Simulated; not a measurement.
# H on Al(111): change of the work function, part 5 of 5

Wanted: Δφ(θ) for H/Al(111), starting from the hcp site.

Plane-wave DFT, PBE, built-in PAW (the session's first sound run).

So far, work function, upper face (eV): step 2 (the clean slab, PBE) 4.02; step 4 (the covered slab, k-mesh 6×6×1, coverage 0.25 ML, PBE) 4.02; step 5 (the covered slab, k-mesh 6×6×1, coverage 0.5 ML, PBE) 4.04; step 6 (the covered slab, k-mesh 12×12×1, coverage 1 ML, PBE) 4.15; step 8 (the 0.25 ML cell at another level of theory, cutoff 500 eV, functional r2SCAN) 4.04.

## 9. The 0.25 ML cell at another level of theory, cutoff 420 eV, functional PBEsol

This step: plane-wave DFT, PBEsol, built-in PAW.

The geometry is kept and the functional is PBEsol.

input.yaml

```yaml
crystal:
  lattice:
    - [5.7275649276, 0.0, 0.0]
    - [2.8637824638, 4.9602167292, 0.0]
    - [0.0, 0.0, 25.4575123157]
  atoms:
    - { symbol: Al, position: [0.0, 0.0, 0.3535302228] }
    - { symbol: Al, position: [0.1666666667, 0.1666666667, 0.4453800689] }
    - { symbol: Al, position: [0.3333333333, 0.3333333333, 0.5376069892] }
    - { symbol: Al, position: [0.0, 0.0, 0.6254385327] }
    - { symbol: Al, position: [0.0, 0.5, 0.3535302228] }
    - { symbol: Al, position: [0.1666666667, 0.6666666667, 0.4453800689] }
    - { symbol: Al, position: [0.336255982, 0.831872009, 0.5344419571] }
    - { symbol: Al, position: [-0.0007960233, 0.5003980117, 0.628913586] }
    - { symbol: Al, position: [0.5, 0.0, 0.3535302228] }
    - { symbol: Al, position: [0.6666666667, 0.1666666667, 0.4453800689] }
    - { symbol: Al, position: [0.831872009, 0.336255982, 0.5344419571] }
    - { symbol: Al, position: [0.5003980117, -0.0007960233, 0.628913586] }
    - { symbol: Al, position: [0.5, 0.5, 0.3535302228] }
    - { symbol: Al, position: [0.6666666667, 0.6666666667, 0.4453800689] }
    - { symbol: Al, position: [0.831872009, 0.831872009, 0.5344419571] }
    - { symbol: Al, position: [0.5003980117, 0.5003980117, 0.628913586] }
    - { symbol: H, position: [0.3333333333, 0.3333333333, 0.6702319092] }
kpoints:
  mp_grid: { grid: [6, 6, 1] }
hamiltonian:
  xc: pbesol
scf:
  occupations: { method: fermi_dirac, width: 0.1 }
  convergence: { dr2_threshold: 1.0e-08 }
efield:
  axis: 3
  dipole_correction: true
  ramp_position: 0.97
  ramp_width: 0.06
output:
  write_potential: true
  write_density: true
  volumetric_format: npy
```

Started as:

```
dft run input.yaml --threads 4 --pin off --max-ram 6144MiB --backend cpu --events-out ev --progress --plain --runs-dir out
```

Numbers of over 12 decimals in the logs are rounded to 6 here.

The program printed:

```text
[...]
Crystal: 17 atoms, lattice volume = 723.247 Å³
Basis set: ecut = 420 eV, 14221 PW (Γ)
Bands: 42, of which v1, the nominal top of the filled ones, is band 25 counted from 1 (24 counted from 0)
Symmetry: 6 space group operations
[...]
k-points: 7 of 36 (time reversal used)
[...]
SCF iter   1: F=—  HF=-8404.671336 eV  |F-HF|=—  |Δ(HF+E_count)|=         —  Δρ=1.89e-3  dr2=3.45e-1  ethr=1.77e-3  p=-0.015 e·Å  D=-3.78e-3 V/Å  ΔV_dip=0.10 eV  dr2_dipole=2.71e-2  V_vac-E_F(+/−)=4.14/4.04 eV  ⟨swp⟩=13.9  Hψ=2037  notcnv=0  defer=3
[...]
SCF iter   7: F=-8404.649576 eV  HF=-8404.649576 eV  |F-HF|=3.34e-9  |Δ(HF+E_count)|=   8.43e-8  Δρ=6.99e-7  dr2=8.98e-9  ethr=2.04e-11  p=0.001 e·Å  D=3.22e-4 V/Å  ΔV_dip=-0.01 eV  dr2_dipole=9.09e-10  V_vac-E_F(+/−)=4.08/4.09 eV  ⟨swp⟩=31.0  Hψ=1655  notcnv=0
SCF 1 converged in 7 iterations: F = -8404.649576 eV  dr2 = 8.98e-9
[...]
WARN: The output density's exchange-correlation potential varies sharply where the density is thin. Do not read a vacuum level from v_tot or v_xc, or from such a field of the output density. On a cell that repeats whose density bears no net charge and no dipole along the vacuum's axis use v_es (v_loc + v_h of the components); under efield.dipole_correction with no amplitude use v_es + v_field, which holds any externa [...]
SCF converged after 7 iterations
Free energy (F): -8404.649576 eV
[...]
Internal energy: -8404.401096 eV  (E = F + TS)
E sigma→0 (E₀):  -8404.525336 eV
Entropy (-TS):   -0.248480 eV (-14.616 meV/atom)
Fermi energy:    0.370254 eV
Dipole field:    D = 0.000301 V/Å  (p = 0.001203 e·Å, saw-weighted, corrected)
Work function:   Φ+ = 4.0772 eV   Φ− = 4.0848 eV
[...]
--- Band table (eV; the first three rows and the last of 7) ---
  k-point 0: bands = [... 21 lower, -1.6673, -1.6673, -0.9648, 0.0128, 0.2041, 0.2041, 0.3614, 0.4722, ... 13 higher]
  k-point 1: bands = [... 21 lower, -0.9895, -0.8793, -0.7836, -0.3551, -0.1212, 0.1281, 0.6563, 1.1365, ... 13 higher]
  k-point 2: bands = [... 21 lower, -0.6146, -0.0980, 0.0791, 0.5398, 0.5784, 0.9283, 1.0594, 1.2733, ... 13 higher]
  k-point 6: bands = [... 21 lower, -0.3401, -0.3298, 0.6598, 0.8138, 1.5346, 1.6330, 2.0797, 2.1592, ... 13 higher]
```

Wall time 4 s (4 threads of Intel Xeon 6975P-C (Granite Rapids), shared host); peak memory 1.1 GiB.

This step gave:

```yaml
energy_at_zero_smearing: -8404.5253 eV
work_function_upper_face: 4.077 eV
dipole_along_the_normal: 0.001203 e·Å
```

The work function comes to 4.08 eV, +0.06 eV from the first level.

## 10. The 0.25 ML cell at another level of theory, cutoff 420 eV, functional RPBE

This step: plane-wave DFT, RPBE, built-in PAW.

The geometry is kept and the functional is RPBE.

input.yaml: that of step 9 with these lines changed.

```diff
@@ -26,3 +26,3 @@
 hamiltonian:
-  xc: pbesol
+  xc: rpbe
 scf:
```

The program printed:

```text
[...]
Crystal: 17 atoms, lattice volume = 723.247 Å³
Basis set: ecut = 420 eV, 14221 PW (Γ)
Bands: 42, of which v1, the nominal top of the filled ones, is band 25 counted from 1 (24 counted from 0)
Symmetry: 6 space group operations
[...]
k-points: 7 of 36 (time reversal used)
[...]
k-point 1: bands = [... 21 lower, -0.8326, -0.7278, -0.6391, -0.1937, 0.0365, 0.2818, 0.7928, 1.2796, ... 13 higher]
  k-point 2: bands = [... 21 lower, -0.4642, 0.0444, 0.2240, 0.6921, 0.7284, 1.0748, 1.2006, 1.4113, ... 13 higher]
  k-point 6: bands = [... 21 lower, -0.2060, -0.1970, 0.8518, 0.9437, 1.6842, 1.7843, 2.2325, 2.3445, ... 13 higher]
[key lines of the parts left out:]
SCF converged after 8 iterations
Free energy (F): -8659.990689 eV
Fermi energy:    0.516232 eV
Dipole field:    D = 0.000590 V/Å  (p = 0.002359 e·Å, saw-weighted, corrected)
Work function:   Φ+ = 3.9325 eV   Φ− = 3.9475 eV
```

Elapsed: 4.2 s, on 4 threads; peak memory 1.1 GiB.

The work function comes to 3.93 eV, -0.08 eV from the first level.

## 11. The series together

Times are for 4 threads of Intel Xeon 6975P-C (Granite Rapids), shared host. The runs compared:

```
no.  functional  work function, upper face (eV)  dipole along the normal (e·Å)   time  memory (GiB)
  1      r2scan                           4.039                       0.004645  9.5 s           2.4
  2      pbesol                           4.077                       0.001203    4 s           1.1
  3        rpbe                           3.933                       0.002359  4.2 s           1.1
```

## 12. The same run with other settings

This step: plane-wave DFT, PBE, built-in PAW.

System of this step: Al(111). The cell holds 4 atoms: 4 Al. Cell: a = 2.864 Å, b = 2.864 Å, c = 25.015 Å, α = 90.0°, β = 90.0°, γ = 60.0°. Vacuum lies along c.

An input spoilt on purpose, to show how the run answers: it repeats the earlier run at 0 ML with efield.axis from 3 to 1, and scf.max_iter set to 100.

input.yaml

```yaml
crystal:
  lattice:
    - [2.8637824638, 0.0, 0.0]
    - [1.4318912319, 2.4801083646, 0.0]
    - [0.0, 0.0, 25.0148057707]
  atoms:
    - { symbol: Al, position: [0.0, 0.0, 0.3597869231] }
    - { symbol: Al, position: [0.3333333333, 0.3333333333, 0.4532623077] }
    - { symbol: Al, position: [0.6666666667, 0.6666666667, 0.5467376923] }
    - { symbol: Al, position: [0.0, 0.0, 0.6402130769] }
kpoints:
  mp_grid: { grid: [12, 12, 1] }
hamiltonian:
  xc: pbe
scf:
  occupations: { method: fermi_dirac, width: 0.1 }
  convergence: { dr2_threshold: 1.0e-08 }
  max_iter: 100
efield:
  axis: 1
  dipole_correction: true
  ramp_position: 0.97
  ramp_width: 0.06
relax:
  f_tol: 0.02
  max_steps: 60
  constraints: [{ sites: [0, 1] }]
output:
  write_potential: true
  write_density: true
  volumetric_format: npy
```

The program printed:

```text
The last accepted step is kept in <dir> (removed where the run ends without a failure and the disk answers)
Engine: dft, x86_64-unknown-linux-gnu
Pseudopotentials: kind: paw
Pseudopotential: Al, paw, valence charge 3, recommended cutoff 420 eV (normal), Al.paw
Functional definition: PBE
  parameter kappa = 0.804
  parameter beta = 0.066725
  exchange = pbe_x(kappa = kappa, mu = beta*pi^2/3)
  correlation = pbe_c(beta = beta)
Crystal: 4 atoms, lattice volume = 177.667 Å³
Basis set: ecut = 420 eV, 3467 PW (Γ), exchange–correlation on 40×40×360 points (8 copies of the dense FFT grid, shifted against one another)
Bands: 10, of which v1, the nominal top of the filled ones, is band 6 counted from 1 (5 counted from 0)
Symmetry: 2 space group operations
k-points: 43 of 144 (time reversal used)
Non-local potential: Al, projectors of the file, l = 0: 2, l = 1: 2, l = 2: 1
PAW form: soft (Blöchl's): semilocal exchange-correlation on the pseudo side does not see the compensation charge
PAW one-centre angular grid: Al, 110 points (default); XC on 64 Gauss nodes
Initial density: superposition of atomic densities (neutral atoms: chi_scale 0, normalization atom), corrected by the library's trained network
Initial wavefunctions: pseudopotential atomic-orbital guess
Functional: x = pbe(κ = 0.804, μ = 0.219515), c = pbe(β = 0.066725)
Error: efield: ion 0 (Al) at fractional coordinate 0.0000 along the field axis lies inside the sawtooth ramp with 2 of the planes that the density is read on at each end, [0.8700, 0.1300] — the ramp must sit in vacuum (an ion there feels the fictitious reversed slope); set or move the ramp (efield.ramp_position / ramp_width) or move the geometry
```

The job ended after 0.11 s (4 threads; peak memory 0.28 GiB).

The program refused the input before any cycle.

The program's message: “Error: efield: ion 0 (Al) at fractional coordinate 0.0000 along the field axis lies inside the sawtooth ramp with 2 of the planes that the density is read on at each end, [0.8700, 0.1300] — the ramp m …”

The fault put into the input: the field along an axis without vacuum.

## 13. Summary of results

```json
{
 "work function of the clean face": "4.02 eV",
 "work function at 0.11 ML": "4.03 eV",
 "work function at 0.25 ML": "4.02 eV",
 "work function at 0.5 ML": "4.04 eV",
 "work function at 1 ML": "4.15 eV",
 "dipole per adsorbate at 0.11 ML, positive end outwards": "0.00 D"
}
```

What this shows: H changes the work function of Al(111) by less than 0.15 eV at every coverage run, which is within the error of so thin a slab. The slab has 4 layers, at the tabulated experimental lattice constant, one starting site was run, and quantum-size effects of a slab this thin can reach one or two tenths of an eV.

[Logs are printed without paths, hosts, clocks, repeated set-up lines and the standing remarks that a program may print on its own settings, such as how far it seeks lower states.]

[Hosts, paths, dates, database ids (printed as entryN), source tags and the programs' standing remarks are cut or masked in the printed files.]

[Maps of the electrostatic potential energy from the program leave out the sawtooth potential of an applied field or a dipole correction, so their vacuum need not be flat; planar profiles and work functions include it.]
